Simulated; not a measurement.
# Simulated STM of Ir(110) with every third atom of each close-packed row removed

Aim: Tersoff-Hamann images and vacuum spectra of Ir(110) with every third atom of each close-packed row removed.

Main program and level: unnamed code; plane-wave DFT, PBE, built-in PAW, in the first sound run; inputs show where later runs differ.

### Step 1. Set-up

The cell holds 14 atoms: 14 Ir. Cell: a = 3.840 Å, b = 8.146 Å, c = 22.431 Å, α = 90.0°, β = 90.0°, γ = 90.0°. Vacuum lies along c.

### Step 2. Relaxation

The structure is relaxed first, because levels and dipoles at a surface follow the positions of the outer atoms.

File input.yaml:

```yaml
crystal:
  lattice:
    - [3.84, 0.0, 0.0]
    - [0.0, 8.1458701193, 0.0]
    - [0.0, 0.0, 22.4305800795]
  atoms:
    - { symbol: Ir, position: [0.0, 0.0, 0.3789469541] }
    - { symbol: Ir, position: [0.0, 0.33333333, 0.3789469541] }
    - { symbol: Ir, position: [0.0, 0.66666667, 0.3789469541] }
    - { symbol: Ir, position: [0.5, 0.16666667, 0.4394734771] }
    - { symbol: Ir, position: [0.5, 0.5, 0.4394734771] }
    - { symbol: Ir, position: [0.5, 0.83333333, 0.4394734771] }
    - { symbol: Ir, position: [0.0, 0.0, 0.5] }
    - { symbol: Ir, position: [0.0, 0.33333333, 0.5] }
    - { symbol: Ir, position: [0.0, 0.66666667, 0.5] }
    - { symbol: Ir, position: [0.5, 0.16666667, 0.5605265229] }
    - { symbol: Ir, position: [0.5, 0.5, 0.5605265229] }
    - { symbol: Ir, position: [0.5, 0.83333333, 0.5605265229] }
    - { symbol: Ir, position: [0.0, 0.0, 0.6210530459] }
    - { symbol: Ir, position: [0.0, 0.33333333, 0.6210530459] }
kpoints:
  mp_grid: { grid: [7, 4, 1] }
hamiltonian:
  xc: pbe
scf:
  occupations: { method: fermi_dirac, width: 0.1 }
  convergence: { dr2_threshold: 1.0e-08 }
efield:
  axis: 3
  dipole_correction: true
  ramp_position: 0.97
  ramp_width: 0.06
relax:
  f_tol: 0.015
  max_steps: 90
  constraints: [{ sites: [0, 1, 2, 3, 4, 5] }]
output:
  write_potential: true
  write_density: true
  volumetric_format: npy
```

Command:

```bash
$ dft run input.yaml --threads 8 --pin off --max-ram 12288MiB --backend cpu --events-out ev --progress --plain --runs-dir out
```

Numbers of over 12 decimals in the logs are rounded to 6 here.

The log of the run:

```text
Engine: dft, aarch64-unknown-linux-gnu
Pseudopotentials: kind: paw
Pseudopotential: Ir, paw, valence charge 17, recommended cutoff 420 eV (normal), Ir.paw
Functional definition: PBE
  parameter kappa = 0.804
  parameter beta = 0.066725
  exchange = pbe_x(kappa = kappa, mu = beta*pi^2/3)
  correlation = pbe_c(beta = beta)
Crystal: 14 atoms, lattice volume = 701.632 Å³
Basis set: ecut = 420 eV, 13745 PW (Γ), exchange–correlation on 54×120×300 points (8 copies of the dense FFT grid, shifted against one another)
Bands: 143, of which v1, the nominal top of the filled ones, is band 119 counted from 1 (118 counted from 0)
Symmetry: 4 space group operations
Space group: Pmm2 (ITA 25), of the structure as read, at distance tolerance 8.9e-5 Å
k-points: 12 of 28
Non-local potential: Ir, projectors of the file, l = 0: 3, l = 1: 2, l = 2: 2, l = 3: 1
PAW form: soft (Blöchl's): semilocal exchange-correlation on the pseudo side does not see the compensation charge
PAW one-centre angular grid: Ir, 590 points (default); XC on 64 Gauss nodes
Initial density: superposition of atomic densities (neutral atoms: chi_scale 0, normalization atom), corrected by the library's trained network
Initial wavefunctions: pseudopotential atomic-orbital guess
Functional: x = pbe(κ = 0.804, μ = 0.219515), c = pbe(β = 0.066725)
SCF iter   1: F=—  HF=-167081.861463 eV  |F-HF|=—  |Δ(HF+E_count)|=         —  Δρ=6.72e-3  dr2=8.78e-1  ethr=1.77e-3  p=0.010 e·Å  D=2.55e-3 V/Å  ΔV_dip=-0.06 eV  dr2_dipole=1.39e-1  V_vac-E_F(+/−)=4.75/4.80 eV  ⟨swp⟩=7.8  Hψ=7374  notcnv=0  defer=12
efield: sawtooth ramp at fractional position 0.9700 (set: `efield.ramp_position`, or a place that a band, a saddle search or an elastic batch's reference lends), width 0.0600; the density the first Hamiltonian is built on has a dipole p = 0.010 e·Å; the dipole correction subtracts the counter field D = 2.55e-3 V/Å, which shifts the + side's vacuum level by -0.06 eV against the − side's; the planar-averaged density in the ramp window peaks in size at 1.7e-5 e/Å³
preconditioner: auto → LDOS  [metal: Δε(μ)=0.009 eV  Ē_g=5.402 eV  σ=0.100 eV  W_gap=0.02  n_scr=138 (ndim 8)  ℏωp=15.7 eV  f_vac=0.625  D(μ)=22.85/eV (n_scr^D=184)  β→1.0]
SCF iter   2: F=—  HF=-167081.857900 eV  |F-HF|=—  |Δ(HF+E_count)|=   3.56e-3  Δρ=2.76e-3  dr2=4.19e-2  ethr=3.69e-4  p=0.020 e·Å  D=5.16e-3 V/Å  ΔV_dip=-0.12 eV  dr2_dipole=7.90e-4  V_vac-E_F(+/−)=4.79/4.90 eV  ⟨swp⟩=3.0  Hψ=2689  notcnv=0  defer=26
SCF iter   3: F=—  HF=-167081.852359 eV  |F-HF|=—  |Δ(HF+E_count)|=   5.54e-3  Δρ=1.13e-3  dr2=1.33e-2  ethr=1.76e-5  p=0.020 e·Å  D=5.22e-3 V/Å  ΔV_dip=-0.12 eV  dr2_dipole=4.38e-4  V_vac-E_F(+/−)=4.81/4.93 eV  ⟨swp⟩=2.4  Hψ=3144  notcnv=0  defer=26
SCF iter   4: F=—  HF=-167081.850108 eV  |F-HF|=—  |Δ(HF+E_count)|=   2.25e-3  Δρ=3.32e-4  dr2=1.33e-3  ethr=5.59e-6  p=0.021 e·Å  D=5.30e-3 V/Å  ΔV_dip=-0.12 eV  dr2_dipole=6.11e-5  V_vac-E_F(+/−)=4.82/4.94 eV  ⟨swp⟩=2.0  Hψ=2513  notcnv=0  defer=26
SCF iter   5: F=—  HF=-167081.850022 eV  |F-HF|=—  |Δ(HF+E_count)|=   8.59e-5  Δρ=1.32e-4  dr2=3.07e-4  ethr=5.58e-7  p=0.021 e·Å  D=5.49e-3 V/Å  ΔV_dip=-0.12 eV  dr2_dipole=1.88e-6  V_vac-E_F(+/−)=4.83/4.95 eV  ⟨swp⟩=3.0  Hψ=3497  notcnv=0  defer=26
SCF iter   6: F=—  HF=-167081.849997 eV  |F-HF|=—  |Δ(HF+E_count)|=   2.47e-5  Δρ=3.75e-5  dr2=2.10e-5  ethr=1.29e-7  p=0.021 e·Å  D=5.54e-3 V/Å  ΔV_dip=-0.12 eV  dr2_dipole=4.13e-11  V_vac-E_F(+/−)=4.84/4.96 eV  ⟨swp⟩=2.0  Hψ=2447  notcnv=0  defer=26
SCF iter   7: F=—  HF=-167081.849895 eV  |F-HF|=—  |Δ(HF+E_count)|=   1.02e-4  Δρ=1.24e-5  dr2=2.08e-6  ethr=8.82e-9  p=0.022 e·Å  D=5.60e-3 V/Å  ΔV_dip=-0.13 eV  dr2_dipole=2.21e-8  V_vac-E_F(+/−)=4.84/4.96 eV  ⟨swp⟩=2.0  Hψ=2510  notcnv=0  defer=26
SCF iter   8: F=—  HF=-167081.848803 eV  |F-HF|=—  |Δ(HF+E_count)|=   1.09e-3  Δρ=4.32e-6  dr2=2.49e-7  ethr=8.72e-10  p=0.022 e·Å  D=5.61e-3 V/Å  ΔV_dip=-0.13 eV  dr2_dipole=5.25e-9  V_vac-E_F(+/−)=4.84/4.96 eV  ⟨swp⟩=2.1  Hψ=2642  notcnv=0  defer=26
SCF iter   9: F=—  HF=-167081.848804 eV  |F-HF|=—  |Δ(HF+E_count)|=   2.96e-7  Δρ=1.62e-6  dr2=4.22e-8  ethr=1.05e-10  p=0.022 e·Å  D=5.62e-3 V/Å  ΔV_dip=-0.13 eV  dr2_dipole=2.98e-9  V_vac-E_F(+/−)=4.84/4.96 eV  ⟨swp⟩=3.2  Hψ=3066  notcnv=0  defer=26
SCF iter  10: F=-167081.848804 eV  HF=-167081.848804 eV  |F-HF|=1.72e-8  |Δ(HF+E_count)|=   7.63e-8  Δρ=6.32e-7  dr2=5.16e-9  ethr=4.20e-12  p=0.022 e·Å  D=5.62e-3 V/Å  ΔV_dip=-0.13 eV  dr2_dipole=1.66e-15  V_vac-E_F(+/−)=4.84/4.96 eV  ⟨swp⟩=10.1  Hψ=11902  notcnv=0
SCF 1 converged in 10 iterations: F = -167081.848804 eV  dr2 = 5.16e-9
  greatest PAW one-centre occupation: 1.000 electrons in one spin orbital (limit 2), on the Ir atom at site 7 (counted from 0), in its partial waves of l = 0
relax step   1: F+E_penalty+E_count = -167081.84880373 eV  Δ(F+E_penalty+E_count) = +0.000e0 eV  max|allowed force component| = 1.835e0 eV/Å  Δτ_max = 0.0000 Å  (10 SCF iters, accepted)
Initial density: handed on by an earlier stage of this run
Initial wavefunctions: those handed on with the density
iter 1 solved again at ethr=2.90e-3 eV; its pass at ethr=3.10e-3 eV (dr2=6.90e0 eV) is discarded
SCF iter   1: F=—  HF=-167082.334007 eV  |F-HF|=—  |Δ(HF+E_count)|=         —  Δρ=1.41e-2  dr2=5.83e0  ethr=2.90e-3  p=0.022 e·Å  D=5.62e-3 V/Å  ΔV_dip=-0.13 eV  dr2_dipole=1.35e0  V_vac-E_F(+/−)=4.80/4.93 eV  ⟨swp⟩=1.0  Hψ=5690  notcnv=0  defer=26
efield: sawtooth ramp at fractional position 0.9700 (set: `efield.ramp_position`, or a place that a band, a saddle search or an elastic batch's reference lends), width 0.0600; the density the first Hamiltonian is built on has a dipole p = 0.022 e·Å; the dipole correction subtracts the counter field D = 5.62e-3 V/Å, which shifts the + side's vacuum level by -0.13 eV against the − side's; the planar-averaged density in the ramp window peaks in size at 6.3e-7 e/Å³
preconditioner: auto → LDOS  [metal: Δε(μ)=0.006 eV  Ē_g=5.563 eV  σ=0.100 eV  W_gap=0.01  n_scr=138 (ndim 8)  ℏωp=15.7 eV  f_vac=0.631  D(μ)=21.50/eV (n_scr^D=168)  β→1.0]
SCF iter   2: F=—  HF=-167082.171276 eV  |F-HF|=—  |Δ(HF+E_count)|=   1.63e-1  Δρ=4.69e-3  dr2=2.07e-1  ethr=2.45e-3  p=0.056 e·Å  D=1.45e-2 V/Å  ΔV_dip=-0.32 eV  dr2_dipole=1.65e-2  V_vac-E_F(+/−)=4.65/4.97 eV  ⟨swp⟩=2.4  Hψ=2315  notcnv=0  defer=26
SCF iter   3: F=—  HF=-167082.145070 eV  |F-HF|=—  |Δ(HF+E_count)|=   2.62e-2  Δρ=2.58e-3  dr2=9.63e-2  ethr=8.69e-5  p=0.027 e·Å  D=7.09e-3 V/Å  ΔV_dip=-0.16 eV  dr2_dipole=7.87e-4  V_vac-E_F(+/−)=4.78/4.94 eV  ⟨swp⟩=3.0  Hψ=3871  notcnv=0  defer=27
[...]
SCF 3 converged in 9 iterations: F = -167082.215688 eV  dr2 = 5.20e-9
relax step   3: F+E_penalty+E_count = -167082.21568757 eV  Δ(F+E_penalty+E_count) = -9.435e-2 eV  max|allowed force component| = 3.049e-1 eV/Å  Δτ_max = 0.0387 Å  (9 SCF iters, accepted)
[...]
relax step   4: F+E_penalty+E_count = -167082.22210056 eV  Δ(F+E_penalty+E_count) = -6.413e-3 eV  max|allowed force component| = 1.480e-1 eV/Å  Δτ_max = 0.0615 Å  (9 SCF iters, accepted)
[...]
relax step   5: F+E_penalty+E_count = -167082.22794542 eV  Δ(F+E_penalty+E_count) = -5.845e-3 eV  max|allowed force component| = 3.518e-2 eV/Å  Δτ_max = 0.0169 Å  (8 SCF iters, accepted)
[...]
relax step   6: F+E_penalty+E_count = -167082.22841381 eV  Δ(F+E_penalty+E_count) = -4.684e-4 eV  max|allowed force component| = 1.725e-2 eV/Å  Δτ_max = 0.0065 Å  (7 SCF iters, accepted)
SCF iter   1: F=—  HF=-167082.229601 eV  |F-HF|=—  |Δ(HF+E_count)|=         —  Δρ=8.48e-5  dr2=9.50e-5  ethr=1.87e-7  p=0.004 e·Å  D=9.87e-4 V/Å  ΔV_dip=-0.02 eV  dr2_dipole=1.75e-5  V_vac-E_F(+/−)=4.86/4.88 eV  ⟨swp⟩=2.3  Hψ=2903  notcnv=0  defer=25
efield: sawtooth ramp at fractional position 0.9700 (set: `efield.ramp_position`, or a place that a band, a saddle search or an elastic batch's reference lends), width 0.0600; the density the first Hamiltonian is built on has a dipole p = 0.004 e·Å; the dipole correction subtracts the counter field D = 9.87e-4 V/Å, which shifts the + side's vacuum level by -0.02 eV against the − side's; the planar-averaged density in the ramp window peaks in size at 1.5e-6 e/Å³
preconditioner: auto → LDOS  [metal: Δε(μ)=0.023 eV  Ē_g=5.516 eV  σ=0.100 eV  W_gap=0.06  n_scr=138 (ndim 8)  ℏωp=15.7 eV  f_vac=0.629  D(μ)=21.47/eV (n_scr^D=168)  β→1.0]
SCF iter   2: F=—  HF=-167082.229535 eV  |F-HF|=—  |Δ(HF+E_count)|=   6.57e-5  Δρ=3.55e-5  dr2=2.28e-5  ethr=3.99e-8  p=0.004 e·Å  D=1.05e-3 V/Å  ΔV_dip=-0.02 eV  dr2_dipole=1.08e-6  V_vac-E_F(+/−)=4.85/4.88 eV  ⟨swp⟩=2.0  Hψ=2738  notcnv=0  defer=25
SCF iter   3: F=—  HF=-167082.229535 eV  |F-HF|=—  |Δ(HF+E_count)|=   5.68e-7  Δρ=2.49e-5  dr2=1.05e-5  ethr=9.58e-9  p=0.004 e·Å  D=1.03e-3 V/Å  ΔV_dip=-0.02 eV  dr2_dipole=1.24e-7  V_vac-E_F(+/−)=4.85/4.88 eV  ⟨swp⟩=2.1  Hψ=2557  notcnv=0  defer=25
SCF iter   4: F=—  HF=-167082.228447 eV  |F-HF|=—  |Δ(HF+E_count)|=   1.09e-3  Δρ=5.68e-6  dr2=3.77e-7  ethr=4.41e-9  p=0.004 e·Å  D=1.04e-3 V/Å  ΔV_dip=-0.02 eV  dr2_dipole=1.17e-9  V_vac-E_F(+/−)=4.85/4.88 eV  ⟨swp⟩=2.1  Hψ=2535  notcnv=0  defer=25
SCF iter   5: F=—  HF=-167082.228447 eV  |F-HF|=—  |Δ(HF+E_count)|=   1.38e-7  Δρ=1.80e-6  dr2=6.04e-8  ethr=1.59e-10  p=0.004 e·Å  D=1.05e-3 V/Å  ΔV_dip=-0.02 eV  dr2_dipole=2.82e-10  V_vac-E_F(+/−)=4.85/4.88 eV  ⟨swp⟩=2.0  Hψ=2778  notcnv=0  defer=25
SCF iter   6: F=-167082.228448 eV  HF=-167082.228448 eV  |F-HF|=1.06e-8  |Δ(HF+E_count)|=   5.72e-8  Δρ=4.37e-7  dr2=2.76e-9  ethr=4.20e-12  p=0.004 e·Å  D=1.05e-3 V/Å  ΔV_dip=-0.02 eV  dr2_dipole=1.99e-12  V_vac-E_F(+/−)=4.85/4.88 eV  ⟨swp⟩=10.2  Hψ=12775  notcnv=0
SCF 7 converged in 6 iterations: F = -167082.228448 eV  dr2 = 2.76e-9
relax step   7: F+E_penalty+E_count = -167082.22844752 eV  Δ(F+E_penalty+E_count) = -3.371e-5 eV  max|allowed force component| = 3.957e-3 eV/Å  Δτ_max = 0.0019 Å  (6 SCF iters, accepted)
NSCF: frozen V_eff on 12 k-points
the band table was solved once a step of the walk had ended and its energy, with any forces and stress, was formed, with the checks that follow a solve (7953 applications of the Hamiltonian). They found nothing against the state; the energy, forces and stress were not computed again (output.eigenvalues in the input reference)
WARN: The output density's exchange-correlation potential varies sharply where the density is thin. Do not read a vacuum level from v_tot or v_xc, or from such a field of the output density. On a cell that repeats whose density bears no net charge and no dipole along the vacuum's axis use v_es (v_loc + v_h of the components); under efield.dipole_correction with no amplitude use v_es + v_field, which holds any externa [...]
SCF converged after 6 iterations
Free energy (F): -167082.228448 eV
Harris-Foulkes:  -167082.228448 eV  (|F-HF|=1.06e-8)
Internal energy: -167081.525571 eV  (E = F + TS)
E sigma→0 (E₀):  -167081.877009 eV
Entropy (-TS):   -0.702876 eV (-50.205 meV/atom)
Fermi energy:    3.732044 eV
Dipole field:    D = 0.001047 V/Å  (p = 0.004060 e·Å, saw-weighted, corrected)
Work function:   Φ+ = 4.8546 eV   Φ− = 4.8781 eV
Levels:          The Fermi level and band energies are counted from a zero that moves with the ramp; work functions are not
--- Per-component energies (eV) ---
  E_band       = -6273.979911
  E_kinetic    = 8696.214030
  E_local      = -330188.155742  (includes V_loc(G=0)·N_el)
  E_nonlocal   = 1027.675410
  E_hartree    = 160806.592731
  E_xc         = -3731.590652
  E_vxc        = -4173.644324  (∫ρ·V_xc dr)
  E_paw        = -129129.523153  (= ΣΔE_a)
  E_vpaw       = -3249.316909  (= ΣTr[D̂ρ^β])
  E_aug_tail   = 0.000825  (compensation charges beyond the density's cutoff)
  E_efield     = 0.000002  (sawtooth field / dipole correction)
  E_vefield    = 0.052929  (∫n·V_field dr)
  E_ewald      = 125437.260977
  E_smearing   = -0.702876  (= −TS)
  E_closure    = 0.000000  (closes the sum)
  Σ components = -167082.228448   (vs F -167082.228448, Δ=0.00e0)
--- Forces (eV/Å), atoms counted from 1 ---
  atom   1  Ir     0.00000000     0.02316034     1.13323716
  atom   2  Ir     0.00000000    -0.02316034     1.13323716
  atom   3  Ir     0.00000000     0.00000000     1.32363231
  atom   4  Ir     0.00000000     0.00000000    -0.82854815
  atom   5  Ir     0.00000000     0.24759959    -1.38141231
  atom   6  Ir     0.00000000    -0.24759959    -1.38141231
  atom   7  Ir     0.00000000    -0.00139098    -0.00003274
  atom   8  Ir     0.00000000     0.00139098    -0.00003274
  atom   9  Ir     0.00000000     0.00000000     0.00395690
  atom  10  Ir     0.00000000     0.00000000     0.00078173
  atom  11  Ir     0.00000000     0.00084198    -0.00158896
  atom  12  Ir     0.00000000    -0.00084198    -0.00158896
  atom  13  Ir     0.00000000     0.00140144    -0.00011573
  atom  14  Ir     0.00000000    -0.00140144    -0.00011573
  max |Σ_I F_I| component: 2.35e-6 eV/Å
--- Band table (eV; the first three rows and the last of 12) ---
  k-point 0: bands = [... 115 lower, 3.5597, 3.6525, 3.6827, 3.8424, 3.8637, 4.0144, 4.0623, 4.0929, ... 20 higher]
  k-point 1: bands = [... 115 lower, 3.5277, 3.5679, 3.7726, 3.7924, 3.8719, 3.8868, 4.0083, 4.1701, ... 20 higher]
  k-point 2: bands = [... 115 lower, 3.3972, 3.4645, 3.6932, 3.8381, 3.8450, 3.9011, 3.9950, 4.0772, ... 20 higher]
  k-point 11: bands = [... 115 lower, 3.1364, 3.2787, 3.4948, 3.5572, 3.8568, 3.8673, 3.9271, 4.0726, ... 20 higher]
--- Relaxed structure (7 steps of the walk, 7 accepted, 0 SCFs on fresh bases) ---
  F+E_penalty+E_count = -167082.22844752 eV   max|allowed force component| = 3.957e-3 eV/Å
  atoms:
    - { symbol: Ir, position: [0.0, 1.6666666697544891e-9, 0.3789469541] }
    - { symbol: Ir, position: [0.0, 0.333333, 0.3789469541] }
    - { symbol: Ir, position: [0.0, 0.666667, 0.3789469541] }
    - { symbol: Ir, position: [0.5, 0.166667, 0.4394734771] }
    - { symbol: Ir, position: [0.5, 0.500000, 0.4394734771] }
    - { symbol: Ir, position: [0.5, 0.833333, 0.4394734771] }
    - { symbol: Ir, position: [0.0, -0.00273392, 0.497759] }
    - { symbol: Ir, position: [0.0, 0.336067, 0.497759] }
    - { symbol: Ir, position: [0.0, 0.666667, 0.500281] }
    - { symbol: Ir, position: [0.5, 0.166667, 0.566060] }
    - { symbol: Ir, position: [0.5, 0.500800, 0.560930] }
    - { symbol: Ir, position: [0.5, 0.832533, 0.560930] }
    - { symbol: Ir, position: [0, 0.00217888, 0.614240] }
    - { symbol: Ir, position: [0, 0.331154, 0.614240] }
```

The job ended after 2.5 min (8 threads of Arm Neoverse V1, shared host; peak memory 3.8 GiB; 19 min of CPU time).

The steps of the relaxation:

```
step  energy less that of the first step (eV)  largest force component (eV/Å)
   1                                   0.0000                          1.8346
   2                                  -0.2725                          1.1386
   3                                  -0.3669                          0.3049
   4                                  -0.3733                          0.1480
   5                                  -0.3791                          0.0352
   6                                  -0.3796                          0.0172
   7                                  -0.3796                          0.0040
```

The run keeps the 4 symmetry operations that it works with, so distortions that break them were not tested.

The atoms that moved most (Å):

```
atom     dx      dy      dz  length
Ir13  0.000   0.018  -0.153   0.154
Ir14  0.000  -0.018  -0.153   0.154
Ir10  0.000   0.000   0.124   0.124
 Ir8  0.000   0.022  -0.050   0.055
 Ir7  0.000  -0.022  -0.050   0.055
Ir11  0.000   0.007   0.009   0.011
Ir12  0.000  -0.007   0.009   0.011
 Ir9  0.000   0.000   0.006   0.006
```

Final coordinates:

```cif
data_structure
_symmetry_space_group_name_H-M 'P 1'
_symmetry_Int_Tables_number 1
_cell_length_a 3.8400
_cell_length_b 8.1459
_cell_length_c 22.4306
_cell_angle_alpha 90.000
_cell_angle_beta 90.000
_cell_angle_gamma 90.000
_cell_volume 701.63
loop_
_atom_site_label
_atom_site_type_symbol
_atom_site_fract_x
_atom_site_fract_y
_atom_site_fract_z
_atom_site_occupancy
Ir1 Ir 0.00000 0.00000 0.37895 1
Ir2 Ir 0.00000 0.33333 0.37895 1
Ir3 Ir 0.00000 0.66667 0.37895 1
Ir4 Ir 0.50000 0.16667 0.43947 1
Ir5 Ir 0.50000 0.50000 0.43947 1
Ir6 Ir 0.50000 0.83333 0.43947 1
Ir7 Ir 0.00000 0.99727 0.49776 1
Ir8 Ir 0.00000 0.33607 0.49776 1
Ir9 Ir 0.00000 0.66667 0.50028 1
Ir10 Ir 0.50000 0.16667 0.56606 1
Ir11 Ir 0.50000 0.50080 0.56093 1
Ir12 Ir 0.50000 0.83253 0.56093 1
Ir13 Ir 0.00000 0.00218 0.61424 1
Ir14 Ir 0.00000 0.33115 0.61424 1
```

This step gave:

```yaml
energy_at_zero_smearing: -167081.8770 eV
work_function_upper_face: 4.855 eV
work_function_lower_face: 4.878 eV
dipole_along_the_normal: 0.004060 e·Å
step_between_the_vacuum_levels: -0.02349 eV
```

The relaxation took 7 steps and lowered the energy by 0.38 eV; the largest force on the free atoms ends at 0.0040 eV/Å.

The work function of the upper face is 4.85 eV.

(Continued in part 2 of 4.)

[Logs are printed without paths, hosts, clocks, repeated set-up lines and the standing remarks that a program may print on its own settings, such as how far it seeks lower states.]

[Hosts, paths, dates, database ids (printed as entryN), source tags and the programs' standing remarks are cut or masked in the printed files.]
